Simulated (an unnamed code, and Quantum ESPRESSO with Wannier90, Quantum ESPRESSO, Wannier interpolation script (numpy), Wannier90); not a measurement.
# Do two codes agree on the Hall response of 1T MoFCl monolayer?

The same cell of 1T MoFCl monolayer goes through two programs. Which numbers are robust?

Main program and level: unnamed code, and Quantum ESPRESSO with Wannier90; PBE with U = 2 eV on Mo, plane waves, spinors with spin–orbit coupling; Wannier interpolation.

This is a report of a sequence of runs, with most program output left out.

### 1. The structure

The cell holds 3 atoms: 1 Mo, 1 F and 1 Cl. Its edges and angles: a = 3.204 Å, b = 3.204 Å, c = 15.620 Å, α = 90.0°, β = 90.0°, γ = 120.0°. own sheet built from covalent radii, 13 A of vacuum; start for a relaxation. Vacuum lies along c.

 

### 2. Coarse relaxation

The built sheet is only a guess, so atoms and in-plane cell are relaxed first, cheaply: no spin–orbit coupling and a coarse mesh. The height of the cell is held.

input.yaml reads:

```yaml
crystal:
  lattice:
    - [3.20362, 0.0, 0.0]
    - [-1.60181, 2.774416, 0.0]
    - [0.0, 0.0, 15.62]
  atoms:
    - { symbol: Mo, position: [0.0, 0.0, 0.51644213], spin: 2.0 }
    - { symbol: F, position: [0.33333333, 0.66666667, 0.57563032] }
    - { symbol: Cl, position: [0.66666667, 0.33333333, 0.40792755] }
magnetization:
  spin_polarized: true
kpoints:
  mp_grid: { grid: [6, 6, 1] }
scf:
  occupations: { method: fermi_dirac, width: 0.05 }
  max_iter: 100
hamiltonian:
  xc: pbe
  hubbard: { sites: [{ species: Mo, l: d, u_eff: 2.0 }] }
relax:
  adjacent_minimum: "off"
  f_tol: 0.05
  max_steps: 40
  cell: { fix: [c, alpha, beta] }
```

Command:

```bash
$ dft run input.yaml --threads 4 --pin off --max-ram 10240MiB --backend cpu --events-out ev --progress --plain --runs-dir out
```

It took 12 s on 4 threads of Arm Neoverse V1, shared host; peak memory 0.46 GiB; 45 s of CPU time.

Relaxation path:

```
step  energy less that of the first step (eV)  largest force component (eV/Å)  pressure (GPa)  volume (Å³)
   1                                   0.0000                          2.8692            4.97       138.83
   2                                  -0.4401                          1.1291            0.88       145.90
   3                                  -0.4980                          0.2873            0.19       148.08
   4                                  -0.5051                          0.0154            0.06       150.71
   5                                  -0.5052                          0.0096           -0.03       152.34
  6*                                  -0.5204                          0.0076            0.14       152.34
   7                                  -0.5210                          0.0028            0.03       154.55
  8*                                  -0.5222                          0.0026            0.03       154.55
```

Relaxation steps marked * repeat the geometry before them on a plane-wave basis chosen anew for their cell, so energy and pressure can jump there.

Forces are held to the 6 operations that the run works with; a distortion that breaks them can't arise in this run.

```
cell as run  before  after  change
      a (Å)   3.204  3.380  +5.5 %
      b (Å)   3.204  3.380  +5.5 %
```

The atoms that moved most (Å, along periodic axes as changes of fractional coordinates times the final cell, across vacuum about the mean position):

```
atom     dx     dy      dz  length
 Mo1  0.000  0.000  -0.134   0.134
  F2  0.000  0.000   0.084   0.084
 Cl3  0.000  0.000   0.049   0.049
```

Final coordinates:

```xyz
3
Lattice="3.3801 0.0000 0.0000 -1.6901 2.9273 0.0000 0.0000 0.0000 15.6200" Properties=species:S:1:pos:R:3
Mo    0.0000    0.0000    7.9332
F     0.0000    1.9515    9.0758
Cl    1.6901    0.9758    6.4210
```

### 3. Relaxation

A finer mesh and a tighter force limit carry the relaxation on; a new start also renews the basis for the changed cell.

input.yaml, the sections that differ from step 2:

```yaml
crystal:
  lattice:
    - [3.3801008787, 0.0, 0.0]
    - [-1.6900504394, 2.9272532283, 0.0]
    - [0.0, 0.0, 15.62]
  atoms:
    - { symbol: Mo, position: [0.0, 0.0, 0.507887903], spin: 2.0 }
    - { symbol: F, position: [0.3333333333, 0.6666666667, 0.581038347] }
    - { symbol: Cl, position: [0.6666666667, 0.3333333333, 0.4110737499] }
kpoints:
  mp_grid: { grid: [8, 8, 1] }
relax:
  adjacent_minimum: "off"
  f_tol: 0.01
  max_steps: 60
  cell: { fix: [c, alpha, beta] }
# magnetization, scf, hamiltonian: as in step 2
```

Elapsed: 6.7 s, on 4 threads; peak memory 0.47 GiB; 25 s of CPU time.

The steps of the relaxation:

```
step  energy less that of the first step (eV)  largest force component (eV/Å)  pressure (GPa)  volume (Å³)
   1                                   0.0000                          0.0403            0.05       154.55
   2                                   0.0000                          0.0014            0.02       155.03
  3*                                  -0.0003                          0.0014            0.02       155.03
```

Relaxation steps marked * repeat the geometry before them on a plane-wave basis chosen anew for their cell, so energy and pressure can jump there.

Forces are held to the 6 operations that the run works with; a distortion that breaks them can't arise in this run.

```
cell as run  before  after  change
      a (Å)   3.380  3.385  +0.2 %
      b (Å)   3.380  3.385  +0.2 %
```

The relaxed structure:

```xyz
3
Lattice="3.3854 0.0000 0.0000 -1.6927 2.9318 0.0000 0.0000 0.0000 15.6200" Properties=species:S:1:pos:R:3
Mo    0.0000    0.0000    7.9352
F     0.0000    1.9546    9.0711
Cl    1.6927    0.9773    6.4237
```

The relaxations use PAW potentials, the runs below norm-conserving ones.

### 4. Self-consistent run, the unnamed code

Anomalous and spin Hall currents need spin–orbit coupling here, so the states are spinors from the start. The run fixes the density and the energy scale for the windows of the Wannier step. With the coupling on, the direction of the moments lowers the symmetry and decides which components may be finite. A path through the zone is solved too, as a test for the model.

Starting order: parallel moments, majority spin along (0.00, 0.00, 1.00).

input.yaml reads:

```yaml
crystal:
  lattice:
    - [3.3853918227, 0.0, 0.0]
    - [-1.6926959114, 2.9318353202, 0.0]
    - [0.0, 0.0, 15.62]
  atoms:
    - { symbol: Mo, position: [0.0, 0.0, 0.5080140776], spin: 2.0, spin_axis: [0.0, 0.0, 1.0] }
    - { symbol: F, position: [0.3333333333, 0.6666666667, 0.5807380196] }
    - { symbol: Cl, position: [0.6666666667, 0.3333333333, 0.4112479027] }
kpoints:
  mp_grid: { grid: [7, 7, 1] }
  band_path:
    path:
      - [0.0, 0.0, 0.0]
      - [0.5, 0.0, 0.0]
      - [0.3333333333, 0.3333333333, 0.0]
      - [0.0, 0.0, 0.0]
    npoints: 15
scf:
  occupations: { method: fermi_dirac, width: 0.05 }
  n_extra_bands: 10
  max_iter: 120
hamiltonian:
  xc: pbe
  pseudopotentials: { kind: nc_fr }
  hubbard: { sites: [{ species: Mo, l: d, u_eff: 2.0 }] }
magnetization:
  noncollinear: true
  spin_orbit: true
basis:
  ecutwfc: 910.0
output:
  write_bands: true
  eigenvalues: true
checkpoint:
  write: ck
```

It took 69 s on 4 threads; peak memory 2.1 GiB.

Read from the output:

```
Fermi energy                      : 1.035 eV
gap, the smaller of mesh and path : 0.447 eV
magnetization                     : 2.009 μB
```

The run ends ferromagnetic, in the typed pattern.

The cutoff lies under the one recommended for these potentials, to save time; total energies need not be converged at it.

### 5. Topological invariants

The run restarts from the converged density, follows the filled states over planes of the zone, and reads parities where the symmetry of the state allows it.

input.yaml, the sections that differ from step 4:

```yaml
kpoints:
  mp_grid: { grid: [7, 7, 1] }
checkpoint:
  read: ck
output:
  topological_invariants: true
# crystal, scf, hamiltonian, magnetization, basis: as in step 4
```

Run time: 60 s. Hardware: 4 threads; peak memory 1.8 GiB; 3.7 min of CPU time.

Planes of the zone:

```
normal   place          result
    b3  centre  Chern number 0
```

All planes carry Chern number 0, so the filled bands give no quantised Hall current.

### 6. Overlaps and projections

Hall sums need up to millions of k-points, far too many to solve directly. Wannier functions carry the Hamiltonian from a coarse mesh to any point. States in the frozen window are kept exactly on the mesh, and the wide outer window gives the s and p orbitals states to project on.

Trial orbitals: Mo 5s, Mo 4d, F 2s, F 2p, Cl 3s and Cl 3p (28 spinor functions). The windows are counted from the Fermi energy of the run before: outer to 11.1 eV above it, frozen to 1.6 eV.

Changes to input.yaml since step 5:

```diff
@@ -26,3 +26,14 @@
   read: ck
+  post_process_only: true
 output:
-  topological_invariants: true
+  wannier:
+    kmesh: [5, 5, 1]
+    projections:
+      - { species: Mo, l: s, shell: 5 }
+      - { species: Mo, l: d, shell: 4 }
+      - { species: F, l: s, shell: 2 }
+      - { species: F, l: p, shell: 2 }
+      - { species: Cl, l: s, shell: 3 }
+      - { species: Cl, l: p, shell: 3 }
+    seedname: w
+    disentanglement: { window: [-24.54, 12.1], frozen_window: [-24.54, 2.61] }
```

The job ended after 55 s (4 threads; peak memory 1.6 GiB; 3.6 min of CPU time).

The run warns that some states missed the solver's threshold; the test on the path below shows whether that reached the model.

The run wrote the overlaps, projections and energies for the next step.

### 7. Berry-phase sums

Now the model is summed over the zone. Several meshes show the convergence; the finer ones use the symmetry of the state to skip equivalent points.

A script picks the subspace from the projections, lowers the spread by a short descent, and takes spin and orbital operators from the orthonormalised projections. Pairs of states closer than 0.02 eV are damped in the spin and orbital sums (the key broadening serves the optics alone). Meshes are rounded to multiples of the Wannier mesh, and the results are averaged over the point group, which imposes its zeros and equalities. The tops of the windows are set anew from the energies on the Wannier mesh. The cell holds 15.6 Å along the normal, vacuum included. Logs give S/cm of that cell; tables and results give the sheet's conductance, and components with a current or field along the normal have no meaning. The axis is that of the majority spin, which the programs print as a positive magnetization.

berry.in reads:

```
seed = w
model = projections
fermi_energy = 1.05143
temperature = 300
threads = 4
moments = -0.000 0.000 1.407  -0.000 0.000 0.164  -0.000 -0.000 0.075
meshes = 55 55 1  120 120 1  180 180 1
reduce_mesh = true
outer_window = -24.54 11.98
frozen_window = -24.54 2.86
subspace_iterations = 15
spread_steps = 150
start = atomic
broadening = 0.1
plane = -0.5 -0.5 -0.0  1 0 0  0 1 0
plane_points = 61
tight_binding_limit = true
bands_file = bands.tsv
path = 0 0 0  0.5 0 0  0.33333333 0.33333333 -0  0 0 0
check_window = 1.72
```

Command:

```bash
$ python berry.py berry.in
```

It took 12 s on 4 threads; peak memory 0.14 GiB; 27 s of CPU time.

The model follows the run's bands within 1.72 eV of the Fermi energy to 19 meV r.m.s. and 131 meV at worst, inside the 50 and 400 meV that were set as limits.

On the meshes from coarse to fine the Hall conductance at 300 K reads -0.007, -0.006 and -0.006 e²/h. The value is small.

On the meshes from coarse to fine the spin Hall component z:xy at 300 K reads 0.008, 0.008 and 0.008 (hbar/e) e²/h. The value is small.

T = 300 K, mesh [180, 180, 1]. Anomalous Hall conductivity, xy against shift of the Fermi energy, zero at the neutral filling:

shift of the Fermi energy (eV), anomalous Hall conductivity, xy (e²/h) and a bar from the least value:
```
    -1.50      0.355 ######################
    -1.40      0.149 ##################
    -1.35      0.009 ################
    -1.25     -0.013 ################
    -1.20     -0.017 ################
    -1.10     -0.018 ################
    -1.00     -0.028 ###############
    -0.95     -0.057 ###############
    -0.85     -0.125 ##############
    -0.75     -0.133 ##############
    -0.70     -0.130 ##############
    -0.60     -0.123 ##############
    -0.55     -0.122 ##############
    -0.45     -0.119 ##############
    -0.35     -0.112 ##############
    -0.30     -0.106 ##############
    -0.20     -0.087 ##############
    -0.10     -0.050 ###############
    -0.05     -0.024 ###############
     0.00     -0.006 ################
     0.05      0.000 ################
     0.10      0.001 ################
     0.20     -0.008 ################
     0.30     -0.144 #############
     0.35     -0.263 ###########
     0.45     -0.450 ########
     0.55     -0.496 ########
     0.60     -0.473 ########
     0.70     -0.573 ######
     0.75     -0.945 
     0.85     -0.354 ##########
     0.95      0.816 ##############################
     1.00      0.663 ###########################
     1.10      0.746 ############################
     1.20      0.779 #############################
     1.25      0.835 ##############################
     1.35      0.844 ##############################
     1.40      0.791 #############################
     1.50      0.199 ###################
```

T = 300 K, mesh [180, 180, 1]. Spin Hall conductivity, z:xy against shift of the Fermi energy, zero at the neutral filling:

shift of the Fermi energy (eV), spin Hall conductivity, z:xy ((hbar/e) e²/h) and a bar from the least value:
```
    -1.50     -0.173 #####
    -1.35     -0.008 #########
    -1.20     -0.015 #########
    -1.05     -0.016 #########
    -0.95     -0.033 ########
    -0.80     -0.064 ########
    -0.65     -0.058 ########
    -0.50     -0.054 ########
    -0.35     -0.048 ########
    -0.20     -0.034 ########
    -0.05     -0.001 #########
     0.00      0.008 #########
     0.05      0.011 ##########
     0.20      0.005 #########
     0.35     -0.125 ######
     0.50     -0.239 ###
     0.65     -0.210 ####
     0.80     -0.365 
     0.95      0.158 #############
     1.05      0.168 ##############
     1.20      0.418 ####################
     1.35      0.540 #######################
     1.50      0.816 ##############################
```

### 8. The state with spin–orbit coupling, Quantum ESPRESSO

The second program starts from the same cell and the same pattern of moments (typed as fractions of the valence charge, somewhat larger).

Starting order: parallel moments, majority spin along (0.00, 0.00, 1.00).

scf.in reads:

```
&control
  calculation = 'scf', prefix = 'w', outdir = './tmp', pseudo_dir = './pseudo'
/
&system
  ibrav = 0, nat = 3, ntyp = 3
  ecutwfc = 71
  occupations = 'smearing', smearing = 'fd', degauss = 0.003675
  nbnd = 39
  noncolin = .true., lspinorb = .true.
  starting_magnetization(1) = 0.214, angle1(1) = 0.0000, angle2(1) = 0.0000
/
&electrons
  conv_thr = 1e-09, mixing_beta = 0.4, mixing_mode = 'plain', electron_maxstep = 100
/
CELL_PARAMETERS angstrom
 3.38539182 0.00000000 0.00000000
 -1.69269591 2.93183532 -0.00000000
 0.00000000 -0.00000000 15.62000000
ATOMIC_SPECIES
 Mo 1.0 Mo.upf
 F 1.0 F.upf
 Cl 1.0 Cl.upf
ATOMIC_POSITIONS crystal
 Mo 0.00000000 -0.00000000 0.50801408
 F 0.33333333 0.66666667 0.58073802
 Cl 0.66666667 0.33333333 0.41124790
K_POINTS automatic
 7 7 1 0 0 0
HUBBARD ortho-atomic
 U Mo-4d 2.0
```

Command:

```bash
$ OMP_NUM_THREADS=1 mpirun -n 4 pw.x -nk 4 -in scf.in > scf.out
```

Numbers from this step:

```yaml
fermi_energy: 1.034 eV
magnetization: 0, 0, 2 μB
absolute_magnetization: 2.03 μB
```

The run ends ferromagnetic, in the typed pattern.

### 9. States on the Wannier mesh

This interface needs every point of a uniform mesh, without symmetry, and many empty states for the outer window.

nscf.in reads:

```
&control
  calculation = 'nscf', prefix = 'w', outdir = './tmp', pseudo_dir = './pseudo', verbosity = 'low'
/
&system
  ibrav = 0, nat = 3, ntyp = 3
  ecutwfc = 71
  occupations = 'smearing', smearing = 'fd', degauss = 0.003675
  nbnd = 102
  noncolin = .true., lspinorb = .true.
  starting_magnetization(1) = 0.214, angle1(1) = 0.0000, angle2(1) = 0.0000
  nosym = .true., noinv = .true.
/
&electrons
  conv_thr = 1e-09, mixing_beta = 0.4, mixing_mode = 'plain', electron_maxstep = 100, diago_full_acc = .true.
/
CELL_PARAMETERS angstrom
 3.38539182 0.00000000 0.00000000
 -1.69269591 2.93183532 -0.00000000
 0.00000000 -0.00000000 15.62000000
ATOMIC_SPECIES
 Mo 1.0 Mo.upf
 F 1.0 F.upf
 Cl 1.0 Cl.upf
ATOMIC_POSITIONS crystal
 Mo 0.00000000 -0.00000000 0.50801408
 F 0.33333333 0.66666667 0.58073802
 Cl 0.66666667 0.33333333 0.41124790
K_POINTS crystal
25
 0.0000000000 0.0000000000 0.0000000000 0.04000000
 0.0000000000 0.2000000000 0.0000000000 0.04000000
 0.0000000000 0.4000000000 0.0000000000 0.04000000
 ... (the rest of the uniform mesh)
HUBBARD ortho-atomic
 U Mo-4d 2.0
```

Command:

```bash
$ OMP_NUM_THREADS=1 mpirun -n 4 pw.x -nk 4 -in nscf.in > nscf.out
```

### 10. The interface to Wannier90

Overlaps between neighbouring points give spreads and the position operator; the spin matrices serve the spin current.

pw2wan.in reads:

```
&inputpp
  outdir = './tmp', prefix = 'w', seedname = 'w'
  write_mmn = .true., write_amn = .true., write_spn = .true., spn_formatted = .true.
/
```

Command:

```bash
$ OMP_NUM_THREADS=1 mpirun -n 4 pw2wannier90.x -in pw2wan.in > pw2wannier90.out
```

[end of part 1 of 2]

[Logs and program files are shortened in this print: banners, set-up blocks, solver, clock and traceback lines can be left out without a mark of their own.]

[Logs are printed without paths, hosts, clocks, repeated set-up lines and the standing remarks that a program may print on its own settings, such as how far it seeks lower states.]

[Hosts, paths, dates, database ids (printed as entryN), source tags and the programs' standing remarks are cut or masked in the printed files.]

[Where a cell is said to come from a database of computed structures, the database is the Materials Project.]

[Lattice constants of own cells that a recipe calls measured were typed without a cited source.]

[This study's Quantum ESPRESSO runs used version 7.5.]
